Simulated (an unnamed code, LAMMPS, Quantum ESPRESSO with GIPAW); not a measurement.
# Si4Al4H10O19: from melt to NMR spectrum, part 2 of 3

LAMMPS, the unnamed code and Quantum ESPRESSO with GIPAW; PBE.

So far. Step 1 (Making the glass): After the quench: 10 Li replaced by H on a nearby oxygen, under-bonded ones first and one H each.

**3. Electric field gradients**

Nuclei with spin above ½ feel the field gradient, which sets the width and offset of their lines. It is a ground-state property, so one SCF run gives it.

This step: DFT, PBE, plane waves, PAW, scalar-relativistic, field gradients; PAW set soft_1, on the relaxed atoms.

Input file input.yaml:

```yaml
crystal:
  lattice:
    - [7.39916495, -0.04918148, -0.0037628]
    - [-0.04918148, 7.22608012, -0.16149736]
    - [-0.0037628, -0.16149736, 7.30632875]
  atoms:
    - { symbol: Si, position: [0.45767138, 0.75009249, 0.6259934] }
    - { symbol: Si, position: [0.24437674, 0.78471767, 0.96674127] }
[... 29 atom lines left out ...]
    - { symbol: O, position: [0.04075828, 0.87169325, 0.93998745] }
    - { symbol: O, position: [0.06435852, 0.21696725, 0.01190223] }
    - { symbol: O, position: [0.28624883, 0.68075801, 0.48561524] }
    - { symbol: O, position: [1.00500201, 0.4850763, 0.28212071] }
    - { symbol: O, position: [0.77249639, 0.7008556, 0.08988523] }
    - { symbol: O, position: [0.7240241, 0.21223547, 0.64347631] }
  symmetry: { detect: false }
kpoints:
  mp_grid: { grid: [2, 2, 2] }
scf:
  occupations: { method: fixed }
hamiltonian:
  xc: pbe
  pseudopotentials: { kind: paw, frozen_core: stored, paw: { folder: soft_1 } }
output:
  forces: true
  stress: true
  efg:
    quadrupole_moments_barn: { Al: 0.1466, H: 0.00285783, O: -0.02558 }
  write_density: true
  write_potential: true
  elf: true
  volumetric_format: npy
```

Command:

```
dft run input.yaml --threads 4 --pin off --max-ram 14336MiB --backend cpu --events-out ev --progress --plain --runs-dir out
```

Output:

```text
[... set-up, SCF cycles and energies left out ...]
--- PAW observables at the nuclei: V_zz in 10²¹ V/m², potentials from the cell's mean, atoms counted from 1 ---
  atom   1  Si V_zz =    -3.300298   η = 0.3884   by run symmetry: not_imposed
            electrostatic potential = -1354.322431 V   contact ρ = none
  atom   2  Si V_zz =    -1.012007   η = 0.4160   by run symmetry: not_imposed
            electrostatic potential = -1353.918890 V   contact ρ = none
  atom   3  Si V_zz =    -3.145806   η = 0.4261   by run symmetry: not_imposed
            electrostatic potential = -1353.765887 V   contact ρ = none
  atom   4  Si V_zz =    -2.769775   η = 0.8584   by run symmetry: not_imposed
            electrostatic potential = -1353.663448 V   contact ρ = none
  atom   5  Al V_zz =    +1.840635   η = 0.0984   by run symmetry: not_imposed   C_q = +6.5246 MHz
            electrostatic potential = -1224.964019 V   contact ρ = none
  atom   6  Al V_zz =    -3.296928   η = 0.3799   by run symmetry: not_imposed   C_q = -11.6869 MHz
            electrostatic potential = -1225.555542 V   contact ρ = none
  atom   7  Al V_zz =    -5.527613   η = 0.3838   by run symmetry: not_imposed   C_q = -19.5941 MHz
            electrostatic potential = -1224.686728 V   contact ρ = none
  atom   8  Al V_zz =    +1.952184   η = 0.4754   by run symmetry: not_imposed   C_q = +6.9200 MHz
            electrostatic potential = -1225.022261 V   contact ρ = none
  atom   9  H  V_zz =    +2.270602   η = 0.0910   by run symmetry: not_imposed   C_q = +0.1569 MHz
            electrostatic potential = -35.561396 V   contact ρ = none
  atom  10  H  V_zz =    +3.800197   η = 0.0482   by run symmetry: not_imposed   C_q = +0.2626 MHz
            electrostatic potential = -35.427347 V   contact ρ = none
  atom  11  H  V_zz =    +3.613003   η = 0.0411   by run symmetry: not_imposed   C_q = +0.2497 MHz
            electrostatic potential = -35.806366 V   contact ρ = none
  atom  12  H  V_zz =    +2.838907   η = 0.1379   by run symmetry: not_imposed   C_q = +0.1962 MHz
            electrostatic potential = -35.204032 V   contact ρ = none
  atom  13  H  V_zz =    +3.140717   η = 0.0981   by run symmetry: not_imposed   C_q = +0.2170 MHz
            electrostatic potential = -35.232822 V   contact ρ = none
  atom  14  H  V_zz =    +4.145738   η = 0.0514   by run symmetry: not_imposed   C_q = +0.2865 MHz
            electrostatic potential = -36.150817 V   contact ρ = none
  atom  15  H  V_zz =    +1.871450   η = 0.1274   by run symmetry: not_imposed   C_q = +0.1293 MHz
            electrostatic potential = -36.055333 V   contact ρ = none
  atom  16  H  V_zz =    +3.319389   η = 0.0808   by run symmetry: not_imposed   C_q = +0.2294 MHz
            electrostatic potential = -35.657696 V   contact ρ = none
  atom  17  H  V_zz =    +2.774417   η = 0.0754   by run symmetry: not_imposed   C_q = +0.1917 MHz
            electrostatic potential = -35.724713 V   contact ρ = none
  atom  18  H  V_zz =    +3.700967   η = 0.0905   by run symmetry: not_imposed   C_q = +0.2557 MHz
            electrostatic potential = -35.164541 V   contact ρ = none
  atom  19  O  V_zz =    +7.557313   η = 0.1054   by run symmetry: not_imposed   C_q = -4.6744 MHz
            electrostatic potential = -618.742437 V   contact ρ = none
  atom  20  O  V_zz =    +7.952274   η = 0.3822   by run symmetry: not_imposed   C_q = -4.9187 MHz
            electrostatic potential = -618.960887 V   contact ρ = none
  atom  21  O  V_zz =    +7.889647   η = 0.3055   by run symmetry: not_imposed   C_q = -4.8799 MHz
            electrostatic potential = -618.754855 V   contact ρ = none
  atom  22  O  V_zz =    +7.582031   η = 0.8403   by run symmetry: not_imposed   C_q = -4.6897 MHz
            electrostatic potential = -618.008099 V   contact ρ = none
  atom  23  O  V_zz =   -11.940792   η = 0.6564   by run symmetry: not_imposed   C_q = +7.3856 MHz
            electrostatic potential = -617.306700 V   contact ρ = none
  atom  24  O  V_zz =   +12.489049   η = 0.5025   by run symmetry: not_imposed   C_q = -7.7247 MHz
            electrostatic potential = -618.416048 V   contact ρ = none
  atom  25  O  V_zz =   +11.335845   η = 0.8521   by run symmetry: not_imposed   C_q = -7.0115 MHz
[...]
atom  26  O  V_zz =    +9.233728   η = 0.3191   by run symmetry: not_imposed   C_q = -5.7113 MHz
[...]
atom  27  O  V_zz =    +5.959655   η = 0.3562   by run symmetry: not_imposed   C_q = -3.6862 MHz
[...]
atom  28  O  V_zz =    +7.917201   η = 0.3914   by run symmetry: not_imposed   C_q = -4.8970 MHz
[...]
atom  29  O  V_zz =    +7.656164   η = 0.1393   by run symmetry: not_imposed   C_q = -4.7355 MHz
[...]
atom  30  O  V_zz =   +11.394709   η = 0.9529   by run symmetry: not_imposed   C_q = -7.0479 MHz
            electrostatic potential = -617.159741 V   contact ρ = none
  atom  31  O  V_zz =   +10.462345   η = 0.9243   by run symmetry: not_imposed   C_q = -6.4712 MHz
            electrostatic potential = -617.371696 V   contact ρ = none
  atom  32  O  V_zz =    +9.756063   η = 0.8646   by run symmetry: not_imposed   C_q = -6.0343 MHz
            electrostatic potential = -617.984656 V   contact ρ = none
  atom  33  O  V_zz =    -8.841569   η = 0.8230   by run symmetry: not_imposed   C_q = +5.4687 MHz
            electrostatic potential = -617.829773 V   contact ρ = none
  atom  34  O  V_zz =   +11.412779   η = 0.6277   by run symmetry: not_imposed   C_q = -7.0591 MHz
            electrostatic potential = -617.896773 V   contact ρ = none
  atom  35  O  V_zz =    +6.742985   η = 0.1411   by run symmetry: not_imposed   C_q = -4.1707 MHz
            electrostatic potential = -618.913487 V   contact ρ = none
  atom  36  O  V_zz =   +11.765846   η = 0.6853   by run symmetry: not_imposed   C_q = -7.2774 MHz
            electrostatic potential = -617.533327 V   contact ρ = none
  atom  37  O  V_zz =    -8.403503   η = 0.4356   by run symmetry: not_imposed   C_q = +5.1977 MHz
            electrostatic potential = -618.267567 V   contact ρ = none
--- Band table (eV; the first three rows and the last of 8) ---
[...]
```

The job ended after 13 s (4 threads of Arm Neoverse V1, shared host; peak memory 1.2 GiB; 49 s of CPU time).

The largest coupling is 19.6 MHz, on Al7 (Al[5]).

Electrostatic potential energy in the ab plane at fractional z = 0.256, with atoms of Si and Al and H and O within 0.2 Å of it. With pseudopotentials it is smooth inside the atoms' cores, unlike the true potential.

Values in eV, 11 rows by 16 columns, each cell a mean:
```
  9   9   9   8   7   3   5   4  -1   2   6   6   6   7   8   9
  8   8   8   6  -6 -20  -1   7   8   8   8   7   7   7   7   8
  7   7   7   6  -3 -11   4   8   8   8   7   5   2   1   2   5
  6   8   8   8   7   7   7   8   8   8   5  -4 -23 -26 -20  -1
 -8   4   9   9   8   8   8   8   8   7   2 -10 -29 -21 -27 -12
-33 -14   7   8   8   8   7   5   2  -3 -15  -7 -10 -15 -10 -29
-16  -8  -3   3  -2 -12  -6 -11 -24 -22 -10   1   5   5   5  -5
 -8   2  -3  -8 -23 -33 -26 -23 -28 -30 -12   3   7   7   6   0
 -8   1  -4  -7  -1  -6   0  -5 -15 -18 -10   3   7   8   7   1
  2  -3  -2   3   7   8   7   5  -5 -32 -33 -12   7   8   8   6
  8   8   7   8   9   9   7   2 -16 -23 -18  -1   6   7   9   9
```
Columns run along a (7.4 Å; values clipped at the 3rd and 97th percentile), rows up along b (7.2 Å). Atoms in or near the plane, at fractional coordinates: Si at (0.82, 0.60), Al at (0.10, 0.26), H at (0.32, 0.81), O at (0.62, 0.11), O at (0.33, 0.31), O at (0.01, 0.49).

Valence density in the ab plane at fractional z = 0.256, with atoms of Si and Al and H and O within 0.2 Å of it. It is the smooth field of the valence electrons, not physical close to the nuclei.

Ten steps, logarithmic in the rise over the least value, from '0' (0.0 e/Å³) to '9' (7.4 e/Å³), each cell a mean:
```
000002333223332100001
000013454311110000000
000014665310000001100
000014664210000111110
000012443100001122221
000001221000001233321
110000000000012333322
432000000000123332234
763100000002344432356
985200010013566543468
985211222224576533468
764223555334565422346
543236887533444211124
221247998632332100012
110146887533432100012
211134554334664210112
332112222235887421123
332100001136998521123
321000000146897521123
210000111246665311112
```
Columns run along a (7.4 Å), rows up along b (7.2 Å). Atoms in or near the plane, at fractional coordinates: Si at (0.82, 0.60), Al at (0.10, 0.26), H at (0.32, 0.81), O at (0.62, 0.11), O at (0.33, 0.31), O at (0.01, 0.49).

**4. The SCF step for GIPAW**

gipaw.x reads the ground state of pw.x, so the SCF is repeated there with files that carry the core reconstruction and a tight threshold.

A patched development version of Quantum ESPRESSO. The PAW files were made with ld1.x from the pslibrary 1.0.0 recipes, with GIPAW reconstruction switched on.

Input file scf.in:

```
&control
  calculation = 'scf'
  prefix = 'x'
  outdir = './tmp/'
  pseudo_dir = './'
/
&system
  ibrav = 0
  nat = 37
  ntyp = 4
  ecutwfc = 50
  ecutrho = 330
  nbnd = 76
  nosym = .true.
/
&electrons
  conv_thr = 1.0d-09
  mixing_beta = 0.7
  electron_maxstep = 100
/
ATOMIC_SPECIES
  Si 28.085 Si.pbe-n-kjpaw_psl.1.0.0-gipaw.UPF
  Al 26.982 Al.pbe-n-kjpaw_psl.1.0.0-gipaw.UPF
  H 1.008 H.pbe-kjpaw_psl.1.0.0-gipaw.UPF
  O 15.999 O.pbe-n-kjpaw_psl.1.0.0-gipaw.UPF
CELL_PARAMETERS angstrom
  7.39916495 -0.04918148 -0.00376280
  -0.04918148 7.22608012 -0.16149736
  -0.00376280 -0.16149736 7.30632875
ATOMIC_POSITIONS crystal
  Si 0.45767138 0.75009249 0.62599340
  Si 0.24437674 0.78471767 0.96674127
  Si 0.53555783 0.31645098 0.21212867
  Si 0.82320878 0.59852608 0.28210163
  Al 0.55960889 0.34631789 0.76660638
  Al 0.09574822 0.26187045 0.25889213
  Al 0.76497189 0.03279811 0.45796489
  Al 0.15116141 0.36946971 0.84795848
  H 1.03913962 0.08098426 0.97639439
  H 0.69585531 0.62598465 1.00491132
  H 0.30103470 0.55916013 0.42189732
  H 0.52918633 0.00878037 0.22255527
  H 0.33260034 0.10869948 0.73727496
  H 0.01789343 0.49616233 0.58740739
  H 0.83864848 0.29644023 0.65215580
  H 0.31519875 0.80868076 0.27143198
  H 0.93377819 0.80523793 0.99164434
  H 1.00833320 0.79205195 0.43714185
  O 0.24336413 0.56350864 0.96053094
  O 0.55770240 0.57641368 0.70945379
  O 0.58735594 0.34829106 0.00292834
  O 0.35787684 0.87318852 0.79695546
  O 0.62286324 0.10647547 0.25556266
  O 0.98398947 0.43189050 0.69651931
  O 0.34173771 0.87193736 0.15678158
  O 0.64660369 0.47565197 0.33821664
  O -0.01980323 0.11047879 0.39033686
  O 0.32999619 0.31344447 0.28264213
  O 0.57616282 0.89605851 0.52267533
  O 0.87627409 0.77810804 0.42829559
  O 0.33472707 0.24610465 0.73257278
  O 0.04075828 0.87169325 0.93998745
  O 0.06435852 0.21696725 0.01190223
  O 0.28624883 0.68075801 0.48561524
  O 1.00500201 0.48507630 0.28212071
  O 0.77249639 0.70085560 0.08988523
  O 0.72402410 0.21223547 0.64347631
K_POINTS automatic
  2 2 2 1 1 1
```

Command:

```
mpirun -np 4 pw.x -nk 2 -in scf.in > scf.out
```

Output:

```text
bravais-lattice index     =            0
     lattice parameter (alat)  =      13.9827  a.u.
     unit-cell volume          =    2634.7952 (a.u.)^3
     number of atoms/cell      =           37
     number of atomic types    =            4
     number of electrons       =       152.00
     number of Kohn-Sham states=           76
     kinetic-energy cutoff     =      50.0000  Ry
     charge density cutoff     =     330.0000  Ry
     scf convergence threshold =      1.0E-09
     mixing beta               =       0.7000
     number of iterations used =            8  plain     mixing
     Exchange-correlation= SLA-PW-PBX-PBC
                           (   1   4   3   4   0   0   0)
[...]
Si                4.00    28.08500     Si( 1.00)
     Al                3.00    26.98200     Al( 1.00)
     H                 1.00     1.00800     H ( 1.00)
     O                 6.00    15.99900     O ( 1.00)

     No symmetry found
[...]
number of k points=     4
[...]
Dense  grid:   266741 G-vectors     FFT dimensions: (  81,  80,  80)

     Smooth grid:   125865 G-vectors     FFT dimensions: (  64,  64,  64)

     Check: negative core charge=   -0.000003

     Initial potential from superposition of free atoms

     starting charge     151.9885, renormalised to     152.0000
     Starting wfcs are  118 randomized atomic wfcs

     Self-consistent Calculation

     iteration #  1     ecut=    50.00 Ry     beta= 0.70
     Davidson diagonalization with overlap
     ethr =  1.00E-02,  avg # of iterations =  2.0

     total energy              =   -1145.29808390 Ry
     estimated scf accuracy    <       9.03341952 Ry

     iteration #  2     ecut=    50.00 Ry     beta= 0.70
     Davidson diagonalization with overlap
     ethr =  5.94E-03,  avg # of iterations =  7.0

     total energy              =   -1150.24069892 Ry
     estimated scf accuracy    <       2.92901481 Ry

     iteration #  3     ecut=    50.00 Ry     beta= 0.70
     Davidson diagonalization with overlap
     ethr =  1.93E-03,  avg # of iterations =  3.8

     total energy              =   -1150.75468994 Ry
     estimated scf accuracy    <       0.87767076 Ry

     iteration #  4     ecut=    50.00 Ry     beta= 0.70
     Davidson diagonalization with overlap
     ethr =  5.77E-04,  avg # of iterations =  4.2

     total energy              =   -1150.88384249 Ry
     estimated scf accuracy    <       0.28211756 Ry

     iteration #  5     ecut=    50.00 Ry     beta= 0.70
     Davidson diagonalization with overlap
     ethr =  1.86E-04,  avg # of iterations =  5.0

     total energy              =   -1151.00030506 Ry
     estimated scf accuracy    <       0.07431363 Ry

     iteration #  6     ecut=    50.00 Ry     beta= 0.70
     Davidson diagonalization with overlap
     ethr =  4.89E-05,  avg # of iterations =  6.8

     total energy              =   -1151.03769146 Ry
     estimated scf accuracy    <       0.08314774 Ry

[...]
total energy              =   -1151.04789323 Ry
[...]
iteration # 23     ecut=    50.00 Ry     beta= 0.70
     Davidson diagonalization with overlap
     ethr =  1.20E-11,  avg # of iterations =  4.0

     total energy              =   -1151.04789323 Ry
     estimated scf accuracy    <          2.2E-09 Ry

     iteration # 24     ecut=    50.00 Ry     beta= 0.70
     Davidson diagonalization with overlap
     ethr =  1.43E-12,  avg # of iterations =  8.2

     total energy              =   -1151.04789323 Ry
     estimated scf accuracy    <          1.5E-09 Ry

     iteration # 25     ecut=    50.00 Ry     beta= 0.70
     Davidson diagonalization with overlap
     ethr =  9.62E-13,  avg # of iterations =  2.0

     End of self-consistent calculation
     [one-electron energies left out]

!    total energy              =   -1151.04789323 Ry
     total all-electron energy =     -7137.093275 Ry
     estimated scf accuracy    <          7.9E-10 Ry

     The total energy is the sum of the following terms:
     one-electron contribution =    -358.15771093 Ry
     hartree contribution      =     260.50292316 Ry
     xc contribution           =    -186.75958369 Ry
     ewald contribution        =    -403.66043594 Ry
     one-center paw contrib.   =    -462.97308582 Ry

     convergence has been achieved in  25 iterations
[...]
JOB DONE.
```

[end of part 2 of 3]

[Banner, clock, file and message-heading lines were taken out of the pw.x and gipaw.x logs.]

[Logs are printed without paths, hosts, clocks, repeated set-up lines and the standing remarks that a program may print on its own settings, such as how far it seeks lower states.]

[Hosts, paths, dates, database ids (printed as entryN), source tags and the programs' standing remarks are cut or masked in the printed files.]

[Where a shifted k mesh is named, it is that of the shielding runs; field gradients and relaxations by the unnamed code can have run on the unshifted mesh.]

[This study's Quantum ESPRESSO runs used a patched development version (8.0dev).]
